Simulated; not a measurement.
## MoSi2N4/MoSi2N4 (MoSi2N4 type bilayer): the gap up the ladder of methods

Aim: the gap of MoSi2N4/MoSi2N4 (MoSi2N4 type bilayer) at several levels of theory on one structure, with the time that each takes.

Main program and level: unnamed code; density functionals, hybrids and G0W0, plane waves, PAW.

### 1. Set-up

The cell holds 14 atoms: 2 Mo, 8 N and 4 Si. Cell: a = 2.893 Å, b = 2.893 Å, c = 57.900 Å, α = 90.0°, β = 90.0°, γ = 120.0°. Regions: layer 1 (MoSi2N4), 7 atoms (1 Mo, 4 N and 2 Si); layer 2 (MoSi2N4), 7 atoms (1 Mo, 4 N and 2 Si). Vacuum lies along c.

As a file:

```xyz
14
Lattice="2.8930 0.0000 0.0000 -1.4465 2.5054 0.0000 0.0000 0.0000 57.9000" Properties=species:S:1:pos:R:3
Mo    0.0000    0.0000   23.7806
N     0.0000    1.6703   25.0235
N     0.0000    1.6703   22.5372
Si    0.0000    1.6703   26.7627
Si    0.0000    1.6703   20.7973
N     1.4465    0.8351   27.2715
N     1.4465    0.8351   20.2862
Mo    0.0000    1.6703   34.1194
N     0.0000    0.0000   35.3628
N     0.0000    0.0000   32.8765
Si    0.0000    0.0000   37.1027
Si    0.0000    0.0000   31.1373
N     1.4465    0.8351   37.6138
N     1.4465    0.8351   30.6285
```

The structure was relaxed with PBE-D3(BJ). At the settings of the band run the largest force is still 0.13 eV/Å. The runs that relaxed it are not among those shown. The Coulomb interaction is cut off across the vacuum.

### 2. PBE on the 9×9×1 mesh

The cheap functional maps the bands first; the places of the edges decide which points the dearer methods must see.

This step: DFT, PBE, plane waves, PAW; PAW set soft_1.

input.yaml

```yaml
crystal:
  lattice:
    - [2.8930289679, 0.0, 0.0]
    - [-1.4465144839, 2.5054365801, 0.0]
    - [0.0, 0.0, 57.9]
  atoms:
    - { symbol: Mo, position: [0.0, 0.0, 0.4107182548] }
    - { symbol: "N", position: [0.3333333333, 0.6666666667, 0.4321850599] }
    - { symbol: "N", position: [0.3333333333, 0.6666666667, 0.3892432908] }
    - { symbol: Si, position: [0.3333333333, 0.6666666667, 0.4622225449] }
    - { symbol: Si, position: [0.3333333333, 0.6666666667, 0.3591929791] }
    - { symbol: "N", position: [0.6666666667, 0.3333333333, 0.4710100508] }
    - { symbol: "N", position: [0.6666666667, 0.3333333333, 0.3503666239] }
    - { symbol: Mo, position: [0.3333333333, 0.6666666667, 0.5892817452] }
    - { symbol: "N", position: [0.0, 0.0, 0.6107567092] }
    - { symbol: "N", position: [0.0, 0.0, 0.5678149401] }
    - { symbol: Si, position: [0.0, 0.0, 0.6408070209] }
    - { symbol: Si, position: [0.0, 0.0, 0.5377774551] }
    - { symbol: "N", position: [0.6666666667, 0.3333333333, 0.6496333761] }
    - { symbol: "N", position: [0.6666666667, 0.3333333333, 0.5289899492] }
  periodic: [true, true, false]
kpoints:
  mp_grid: { grid: [9, 9, 1] }
  band_path:
    path:
      - [0, 0, 0]
      - [0.5, 0, 0]
      - [0.3333333333333, 0.3333333333333, 0]
      - [0, 0, 0]
    npoints: 10
hamiltonian:
  xc: pbe
  pseudopotentials: { kind: paw, paw: { folder: soft_1 } }
scf:
  occupations: { method: fermi_dirac, width: 0.02 }
  n_extra_bands: 8
output:
  eigenvalues: true
  forces: true
  stress: true
  write_density: true
  write_potential: true
  elf: true
  volumetric_format: npy
```

Launch:

```sh
$ dft run input.yaml --threads 8 --pin off --max-ram 17510MiB --backend cpu --events-out ev --progress --plain --runs-dir out
```

Numbers of over 12 decimals in the logs are rounded to 6 here.

The program printed:

```text
scf.n_extra_bands = 8 over 42 filled bands (N_el = 84.0): the run solves 50 bands
Engine: dft, aarch64-unknown-linux-gnu
Pseudopotentials: kind: paw
Pseudopotential: Mo, paw, valence charge 14, recommended cutoff 420 eV (normal), soft_1/Mo.paw
Pseudopotential: N, paw, valence charge 5, recommended cutoff 420 eV (normal), soft_1/N.paw
Pseudopotential: Si, paw, valence charge 4, recommended cutoff 420 eV (normal), soft_1/Si.paw
Functional definition: PBE
  parameter kappa = 0.804
  parameter beta = 0.066725
  exchange = pbe_x(kappa = kappa, mu = beta*pi^2/3)
  correlation = pbe_c(beta = beta)
Crystal: 14 atoms, lattice volume = 419.677 Å³
Basis set: ecut = 420 eV, 8173 PW (Γ), exchange–correlation on 40×40×800 points (8 copies of the dense FFT grid, shifted against one another)
Bands: 50, of which v1, the nominal top of the filled ones, is band 42 counted from 1 (41 counted from 0)
Symmetry: 12 space group operations
Space group: P-3m1 (ITA 164), of the structure as read, at distance tolerance 7.5e-5 Å
k-points: 12 of 81
Non-local potential: Mo, projectors of the file, l = 0: 3, l = 1: 2, l = 2: 2, l = 3: 1
Non-local potential: N, projectors of the file, l = 0: 2, l = 1: 2, l = 2: 1
Non-local potential: Si, projectors of the file, l = 0: 2, l = 1: 2, l = 2: 1
PAW form: soft (Blöchl's): semilocal exchange-correlation on the pseudo side does not see the compensation charge
PAW one-centre angular grid: Mo, 590 points (default); XC on 64 Gauss nodes
PAW one-centre angular grid: N, 110 points (default); XC on 64 Gauss nodes
PAW one-centre angular grid: Si, 110 points (default); XC on 64 Gauss nodes
Initial density: superposition of atomic densities (neutral atoms: chi_scale 0, normalization atom)
Initial wavefunctions: pseudopotential atomic-orbital guess
Functional: x = pbe(κ = 0.804, μ = 0.219515), c = pbe(β = 0.066725)
SCF iter   1: F=—  HF=-15559.695575 eV  |F-HF|=—  |Δ(HF+E_count)|=         —  Δρ=1.21e-1  dr2=7.32e1  ethr=3.10e-3  ⟨swp⟩=14.2  Hψ=4669  notcnv=0
preconditioner: auto → Resta (q_TF=auto, 2.087 Å⁻¹)  ε∞=2.3  [insulator: Δε(μ)=1.972 eV  Ē_g=12.978 eV  σ=0.020 eV  W_gap=1.00  n_scr=38 (ndim 8)  ℏωp=14.9 eV  f_vac=0.639  D(μ)=0.00/eV (n_scr^D=0)  ε∞_Penn≈2.3  vacuum switching on, ρ_ref=1.2e-2 e/Å³]
SCF iter   2: F=—  HF=-15544.291026 eV  |F-HF|=—  |Δ(HF+E_count)|=    1.54e1  Δρ=6.79e-2  dr2=2.85e1  ethr=3.10e-3  ⟨swp⟩=6.9  Hψ=2506  notcnv=0  defer=22
SCF iter   3: F=—  HF=-15540.629765 eV  |F-HF|=—  |Δ(HF+E_count)|=    3.66e0  Δρ=2.52e-2  dr2=2.73e0  ethr=3.10e-3  ⟨swp⟩=5.2  Hψ=1733  notcnv=0  defer=28
SCF iter   4: F=—  HF=-15540.155807 eV  |F-HF|=—  |Δ(HF+E_count)|=   4.74e-1  Δρ=1.09e-2  dr2=3.04e-1  ethr=3.10e-3  ⟨swp⟩=3.1  Hψ=906  notcnv=0  defer=30
SCF iter   5: F=—  HF=-15540.209411 eV  |F-HF|=—  |Δ(HF+E_count)|=   5.36e-2  Δρ=5.07e-3  dr2=1.49e-1  ethr=3.62e-4  ⟨swp⟩=3.6  Hψ=1337  notcnv=0  defer=30
SCF iter   6: F=—  HF=-15540.183816 eV  |F-HF|=—  |Δ(HF+E_count)|=   2.56e-2  Δρ=1.86e-3  dr2=1.78e-2  ethr=1.78e-4  ⟨swp⟩=3.4  Hψ=1137  notcnv=0  defer=30
SCF iter   7: F=—  HF=-15540.185442 eV  |F-HF|=—  |Δ(HF+E_count)|=   1.63e-3  Δρ=9.40e-4  dr2=1.83e-2  ethr=2.12e-5  ⟨swp⟩=3.9  Hψ=1623  notcnv=0  defer=30
SCF iter   8: F=—  HF=-15540.183453 eV  |F-HF|=—  |Δ(HF+E_count)|=   1.99e-3  Δρ=3.80e-4  dr2=4.83e-4  ethr=2.12e-5  ⟨swp⟩=4.3  Hψ=964  notcnv=0  defer=30
SCF iter   9: F=—  HF=-15540.183482 eV  |F-HF|=—  |Δ(HF+E_count)|=   2.93e-5  Δρ=1.40e-4  dr2=1.79e-4  ethr=5.75e-7  ⟨swp⟩=3.3  Hψ=1470  notcnv=0  defer=30
SCF iter  10: F=—  HF=-15540.183467 eV  |F-HF|=—  |Δ(HF+E_count)|=   1.47e-5  Δρ=4.81e-5  dr2=9.12e-6  ethr=2.13e-7  ⟨swp⟩=3.4  Hψ=1203  notcnv=0  defer=30
SCF iter  11: F=—  HF=-15540.183444 eV  |F-HF|=—  |Δ(HF+E_count)|=   2.36e-5  Δρ=2.71e-5  dr2=3.58e-6  ethr=1.09e-8  ⟨swp⟩=3.5  Hψ=1469  notcnv=0  defer=30
SCF iter  12: F=—  HF=-15540.183443 eV  |F-HF|=—  |Δ(HF+E_count)|=   5.03e-7  Δρ=1.17e-5  dr2=5.45e-7  ethr=4.26e-9  ⟨swp⟩=2.8  Hψ=1049  notcnv=0  defer=30
SCF iter  13: F=-15540.183443 eV  HF=-15540.183443 eV  |F-HF|=2.87e-8  |Δ(HF+E_count)|=   3.77e-8  Δρ=3.20e-6  dr2=4.27e-8  ethr=1.19e-10  ⟨swp⟩=31.9  Hψ=8505  notcnv=0
SCF 1 converged in 13 iterations: F = -15540.183443 eV  dr2 = 4.27e-8
[...]
NSCF: frozen V_eff on 31 k-points
WARN: The output density's exchange-correlation potential varies sharply where the density is thin. Do not read a vacuum level from v_tot or v_xc, or from such a field of the output density. On a cell that repeats whose density bears no net charge and no dipole along the vacuum's axis use v_es (v_loc + v_h of the components); under efield.dipole_correction with no amplitude use v_es + v_field, which holds any externa [...]
SCF converged after 13 iterations
Free energy (F): -15540.183443 eV
Harris-Foulkes:  -15540.183443 eV  (|F-HF|=2.87e-8)
Internal energy: -15540.183443 eV  (E = F + TS)
E sigma→0 (E₀):  -15540.183443 eV
Fermi energy:    -4.483666 eV
--- Per-component energies (eV) ---
  E_band       = -1629.436522
  E_kinetic    = 2075.249725
  E_local      = -708143.369799  (includes V_loc(G=0)·N_el)
  E_nonlocal   = 656.477888
  E_hartree    = 352758.348975
  E_xc         = -1064.068813
  E_vxc        = -1247.011088  (∫ρ·V_xc dr)
  E_paw        = -9494.513904  (= ΣΔE_a)
  E_vpaw       = -487.481232  (= ΣTr[D̂ρ^β])
  E_aug_tail   = 0.007247  (compensation charges beyond the density's cutoff)
  E_ewald      = 347671.685239
  E_smearing   = -0.000000  (= −TS)
  E_closure    = 0.000000  (closes the sum)
  Σ components = -15540.183443   (vs F -15540.183443, Δ=0.00e0)
--- Forces (eV/Å), atoms counted from 1 ---
  atom   1  Mo     0.00000000    -0.00000000    -0.01308354
  atom   2  N      0.00000000    -0.00000000     0.01107706
  atom   3  N      0.00000000    -0.00000000    -0.01831858
  atom   4  Si     0.00000000    -0.00000000     0.04529207
  atom   5  Si     0.00000000     0.00000000    -0.12978776
  atom   6  N     -0.00000000     0.00000000     0.02551685
  atom   7  N      0.00000000     0.00000000    -0.06780356
  atom   8  Mo    -0.00000000     0.00000000     0.01308354
  atom   9  N     -0.00000000     0.00000000     0.01831858
  atom  10  N     -0.00000000     0.00000000    -0.01107706
  atom  11  Si    -0.00000000     0.00000000     0.12978776
  atom  12  Si    -0.00000000     0.00000000    -0.04529207
  atom  13  N     -0.00000000    -0.00000000     0.06780356
  atom  14  N      0.00000000    -0.00000000    -0.02551685
  max |Σ_I F_I| component: 4.16e-17 eV/Å
--- 2D stress c σ (N/m, compression-positive) ---
        8.892815       0.000000       0.000000
        0.000000       8.892815       0.000000
        0.000000       0.000000       0.000000
  P = ½ c Tr σ = 8.8928 N/m
--- Band table (eV; the first three rows and the last of 12) ---
  k-point 0: bands = [... 38 lower, -7.8437, -7.5412, -5.4083, -5.3447, -2.5612, -2.5612, -2.5611, -2.5611, ... 4 higher]
  k-point 1: bands = [... 38 lower, -7.5778, -7.4159, -5.6444, -5.6164, -2.7568, -2.6972, -2.6024, -2.6021, ... 4 higher]
  k-point 2: bands = [... 38 lower, -7.7141, -7.5256, -6.3475, -6.3391, -2.6696, -2.6535, -2.6530, -2.6069, ... 4 higher]
  k-point 11: bands = [... 38 lower, -7.6647, -7.4881, -5.7112, -5.6869, -3.5957, -3.5957, -1.2826, -1.2826, ... 4 higher]
```

Elapsed: 7.2 s, on 8 threads of Arm Neoverse V2, shared host; peak memory 1.4 GiB.

Reading the cycles: dr2 is the Hartree energy of the density residual (eV), the measure of convergence; HF is the Harris–Foulkes estimate of the energy, which meets the free energy F at convergence.

Numbers from this step:

| Item | Value |
| --- | --- |
| filled bands | 42 |
| gap | 1.749 eV |
| valence top at | Γ |
| conduction bottom at | K |
| least direct gap | 2.091 eV |
| cell height | 57.9 Å |
| thickness between outer atoms | 17.33 Å |
| ionisation potential (top face) | 5.344 eV |
| electron affinity (top face) | 3.595 eV |

The gap is indirect, with the least direct gap 0.34 eV higher.

### 3. PBE+SOC on the 9×9×1 mesh

Spin-orbit coupling can split or shift the edges; a non-collinear run measures by how much.

This step: DFT, PBE with spin-orbit coupling, plane waves, PAW; PAW set soft_1.

Edit input.yaml of step 2 so:

```diff
@@ -24,14 +24,13 @@
   band_path:
-    path:
-      - [0, 0, 0]
-      - [0.5, 0, 0]
-      - [0.3333333333333, 0.3333333333333, 0]
-      - [0, 0, 0]
-    npoints: 10
+    path: [[0.0, 0.0, 0.0], [0.5, 0.0, 0.0], [0.3333333333, 0.3333333333, 0.0]]
+    npoints: 1
 hamiltonian:
   xc: pbe
-  pseudopotentials: { kind: paw, paw: { folder: soft_1 } }
+  pseudopotentials: { kind: paw_fr, paw: { folder: soft_1 } }
 scf:
-  occupations: { method: fermi_dirac, width: 0.02 }
-  n_extra_bands: 8
+  occupations: { method: fixed }
+  n_extra_bands: 16
+magnetization:
+  noncollinear: true
+  spin_orbit: true
 output:
@@ -40,5 +39 @@
   stress: true
-  write_density: true
-  write_potential: true
-  elf: true
-  volumetric_format: npy
```

The program printed:

```text
[...]
non-collinear run that drives no moment, with spin-orbit: no starting moment large enough to seed its density (crystal.atoms[].spin), no starting occupations that ask for one, no magnetisation constraint and no magnetic field, so the semilocal B_xc is pinned to zero
Crystal: 14 atoms, lattice volume = 419.677 Å³
Basis set: ecut = 420 eV, 8173 PW (Γ), exchange–correlation on 40×40×800 points (8 copies of the dense FFT grid, shifted against one another)
Bands: 100, of which v1, the nominal top of the filled ones, is band 84 counted from 1 (83 counted from 0)
Symmetry: 12 space group operations + 12 with time reversal
[...]
k-points: 12 of 81
Projection manifold: j_resolved (fully-relativistic pseudo-atomic orbitals)
[...]
atom  10  N     -0.00000000     0.00000000    -0.01097444
  atom  11  Si    -0.00000000     0.00000000     0.12957687
  atom  12  Si    -0.00000000     0.00000000    -0.04509700
  atom  13  N      0.00000000     0.00000000     0.06771284
  atom  14  N      0.00000000    -0.00000000    -0.02542780
  max |Σ_I F_I| component: 6.94e-17 eV/Å
--- 2D stress c σ (N/m, compression-positive) ---
        8.881992       0.000000       0.000000
        0.000000       8.881992       0.000000
        0.000000       0.000000       0.000000
  P = ½ c Tr σ = 8.8820 N/m
--- Band table (eV; the first three rows and the last of 12) ---
  k-point 0: bands = [... 80 lower, -5.4079, -5.4079, -5.3444, -5.3444, -2.6102, -2.6102, -2.6101, -2.6101, ... 12 higher]
  k-point 1: bands = [... 80 lower, -5.6439, -5.6439, -5.6159, -5.6159, -2.7710, -2.7710, -2.7177, -2.7177, ... 12 higher]
  k-point 2: bands = [... 80 lower, -6.3464, -6.3464, -6.3381, -6.3381, -2.7081, -2.7081, -2.6814, -2.6814, ... 12 higher]
  k-point 11: bands = [... 80 lower, -5.7640, -5.7640, -5.6325, -5.6325, -3.5981, -3.5981, -3.5953, -3.5953, ... 12 higher]
[key lines of the parts left out:]
SCF converged after 12 iterations
Magnetization: |M| = 0.0000 μB,  M = (+0.0000, +0.0000, +0.0000) μB
Free energy (F): -15542.532755 eV
Fermi energy:    -5.344391 eV
```

It took 35 s on 8 threads; peak memory 4.8 GiB.

Numbers from this step:

| Item | Value |
| --- | --- |
| gap | 1.746 eV |
| valence top at | Γ |
| conduction bottom at | K |
| least direct gap | 2.034 eV |
| cell height | 57.9 Å |
| thickness between outer atoms | 17.33 Å |
| ionisation potential (top face) | 5.344 eV |
| electron affinity (top face) | 3.598 eV |

The gap is that of PBE.

### 4. HSE06 on the 6×6×1 mesh

HSE06 mixes in a quarter of exact exchange at short range. Exchange couples all pairs of k points, which makes a full band path dear, so levels are read on the mesh and at chosen points.

This step: DFT, HSE06, plane waves, PAW; PAW set soft_1.

Edit input.yaml of step 3 so:

```diff
@@ -22,3 +22,3 @@
 kpoints:
-  mp_grid: { grid: [9, 9, 1] }
+  mp_grid: { grid: [6, 6, 1] }
   band_path:
@@ -27,13 +27,12 @@
 hamiltonian:
-  xc: pbe
-  pseudopotentials: { kind: paw_fr, paw: { folder: soft_1 } }
+  xc: hse06
+  pseudopotentials: { kind: paw, paw: { folder: soft_1 } }
 scf:
   occupations: { method: fixed }
-  n_extra_bands: 16
-magnetization:
-  noncollinear: true
-  spin_orbit: true
+  n_extra_bands: 8
 output:
   eigenvalues: true
-  forces: true
-  stress: true
+  write_density: true
+  write_potential: true
+  elf: true
+  volumetric_format: npy
```

The program printed:

```text
[...]
davidson cushion auto → on  (no smearing: the cushion is to keep the highest requested band from converging to the state above it; pin scf.eigensolver.cushion to override)
Crystal: 14 atoms, lattice volume = 419.677 Å³
Basis set: ecut = 420 eV, 8173 PW (Γ)
Bands: 50, of which v1, the nominal top of the filled ones, is band 42 counted from 1 (41 counted from 0)
[... 1 set-up line as in the run before ...]
[...]
k-points: 7 of 36
[...]
k-point 0: bands = [... 38 lower, -8.8021, -8.4942, -6.0014, -5.9415, -2.2587, -2.2587, -2.2586, -2.2586, ... 4 higher]
  k-point 1: bands = [... 38 lower, -8.5773, -8.4198, -6.6495, -6.6381, -2.4686, -2.3984, -2.3551, -2.3546, ... 4 higher]
  k-point 2: bands = [... 38 lower, -8.6160, -8.3852, -7.3704, -7.3369, -2.2518, -2.2511, -2.2253, -2.1964, ... 4 higher]
  k-point 6: bands = [... 38 lower, -8.6594, -8.4654, -6.2399, -6.2192, -3.6299, -3.6299, -0.8282, -0.8282, ... 4 higher]
  the weakly bound empty levels are not read free of the cell's end (exact_exchange)
[key lines of the parts left out:]
Free energy (F): -15545.811163 eV
Fermi energy:    -5.941473 eV
```

It took 66 s on 8 threads; peak memory 7.1 GiB.

This step gave:

- gap: 2.312 eV
- valence top at: Γ
- conduction bottom at: K
- least direct gap: 2.589 eV
- ionisation potential (top face): 5.941 eV
- electron affinity (top face): 3.630 eV

The gap stands +0.56 eV against PBE.

### 5. G0W0@PBE, 6×6×1 mesh, 388 empty bands, screening to 55 eV, PAW set soft_1 files

Now the one-shot GW correction: screening in the RPA, then the self-energy of the levels asked for. This step takes PAW set soft_1 files.

This step: G0W0 on PBE, plane waves, PAW; PAW set soft_1.

Edit input.yaml of step 4 so:

```diff
@@ -23,7 +23,4 @@
   mp_grid: { grid: [6, 6, 1] }
-  band_path:
-    path: [[0.0, 0.0, 0.0], [0.5, 0.0, 0.0], [0.3333333333, 0.3333333333, 0.0]]
-    npoints: 1
 hamiltonian:
-  xc: hse06
+  xc: pbe
   pseudopotentials: { kind: paw, paw: { folder: soft_1 } }
@@ -31,8 +28,8 @@
   occupations: { method: fixed }
-  n_extra_bands: 8
-output:
-  eigenvalues: true
-  write_density: true
-  write_potential: true
-  elf: true
-  volumetric_format: npy
+  convergence: { dr2_threshold: 1.0e-10 }
+gw:
+  n_empty_bands: 388
+  ecut_chi: 55.0
+  qp_bands: [v4, c4]
+  qp_kpoints: band_edges
+  screening: { model: contour_deformation }
```

The program printed:

```text
[...]
Crystal: 14 atoms, lattice volume = 419.677 Å³
Basis set: ecut = 420 eV, 8173 PW (Γ)
Bands: 56, of which v1, the nominal top of the filled ones, is band 42 counted from 1 (41 counted from 0)
[... 1 set-up line as in the run before ...]
[...]
k-points: 7 of 36
[...]
0    46     -2.5620   -15.2346    -3.8084   -20.2130  0.7529    -1.3560    -1.3920  root
[...]
6    43     -3.5984   -17.2278    -3.2407   -21.5650  0.7565    -2.4766    -2.5019  root
     6    44     -3.5984   -17.2278    -3.2407   -21.5650  0.7565    -2.4766    -2.5019  root
     6    45     -1.2827   -16.0423    -5.0450   -22.2315  0.7320    -0.0857    -0.1386  root
     6    46     -1.2827   -16.0423    -5.0450   -22.2315  0.7320    -0.0857    -0.1386  root
[key lines of the parts left out:]
SCF converged after 17 iterations
Free energy (F): -15540.179779 eV
Fermi energy:    -5.346910 eV
```

The job ended after 2 min (8 threads; peak memory 4.9 GiB; 15 min of CPU time).

This step gave:

| Property | Result |
| --- | --- |
| bands summed | 430 |
| plane waves in the screening matrix | 389 |
| G0W0 gap on the mesh | 2.524 eV |
| k of the valence top | 0, 0, 0 |
| k of the conduction bottom | 0.3333, 0.3333, 0 |
| starting gap on the mesh | 1.749 eV |
| least direct G0W0 gap on the computed points | 2.823 eV |

The gap on the mesh goes from 1.75 eV to 2.52 eV, a correction of +0.78 eV. Between the two edge states, bare exchange in place of the xc potential would open the gap by 5.46 eV, and correlation takes back 4.68 eV.

### 6. The ladder

Times are wall times on 8 threads of Arm Neoverse V2, shared host, good to a factor of about two. G0W0 rows are gaps on the mesh, lowered by the amount that the mesh misses the start's edges, a rough step that assumes the same correction there, and left as they are where G0W0 moved an edge. Each GW time includes its own self-consistent start, and the row with a band path holds that path's cost.

```
   level   mesh  empty bands, cutoff  gap (eV)  least direct gap (eV)   time
     PBE  9×9×1                    -      1.75                   2.09  7.2 s
 PBE+SOC  9×9×1                    -      1.75                   2.03   35 s
   HSE06  6×6×1                    -      2.31                   2.59   66 s
G0W0@PBE  6×6×1           388, 55 eV      2.52                      -  2 min
```

### 7. What came out

```
PBE              : 1.75 eV
PBE+SOC          : 1.75 eV
HSE06            : 2.31 eV
G0W0@PBE         : 2.52 eV (430 bands)
how G0W0 is read : gap on the mesh, lowered by the amount that the mesh misses the start's edges, a rough step that assumes the same correction there
known limits     : not at the basis limit; coarse mesh for a sheet; no spin-orbit coupling
```

The lowest rung within 0.25 eV of G0W0@PBE is HSE06 (2.31 eV). Of the functionals, HSE06 lies nearest G0W0@PBE (−0.21 eV). Spin-orbit coupling changes the PBE gap by −0.003 eV; only rows marked SOC hold it. Bands and cutoff are finite, so the gap is not at the basis limit. The miss can reach some tenths of an eV and take either sign; the mesh is an error of its own. The mesh in the plane is coarse for a sheet; gap and any exciton binding can still move on denser ones.

[Paths, hosts, dates, memory and timing lines, banners, echoed tables and standing remarks are left out of the program output.]

[Logs are printed without paths, hosts, clocks, repeated set-up lines and the standing remarks that a program may print on its own settings, such as how far it seeks lower states.]

[Runs of the session that timed out or met a known fault of the program may be left out.]

[Cells called generated may have been cut or substituted from an entry of the Crystallography Open Database or the Materials Project.]

[Hosts, paths, dates, database ids (printed as entryN), source tags and the programs' standing remarks are cut or masked in the printed files.]
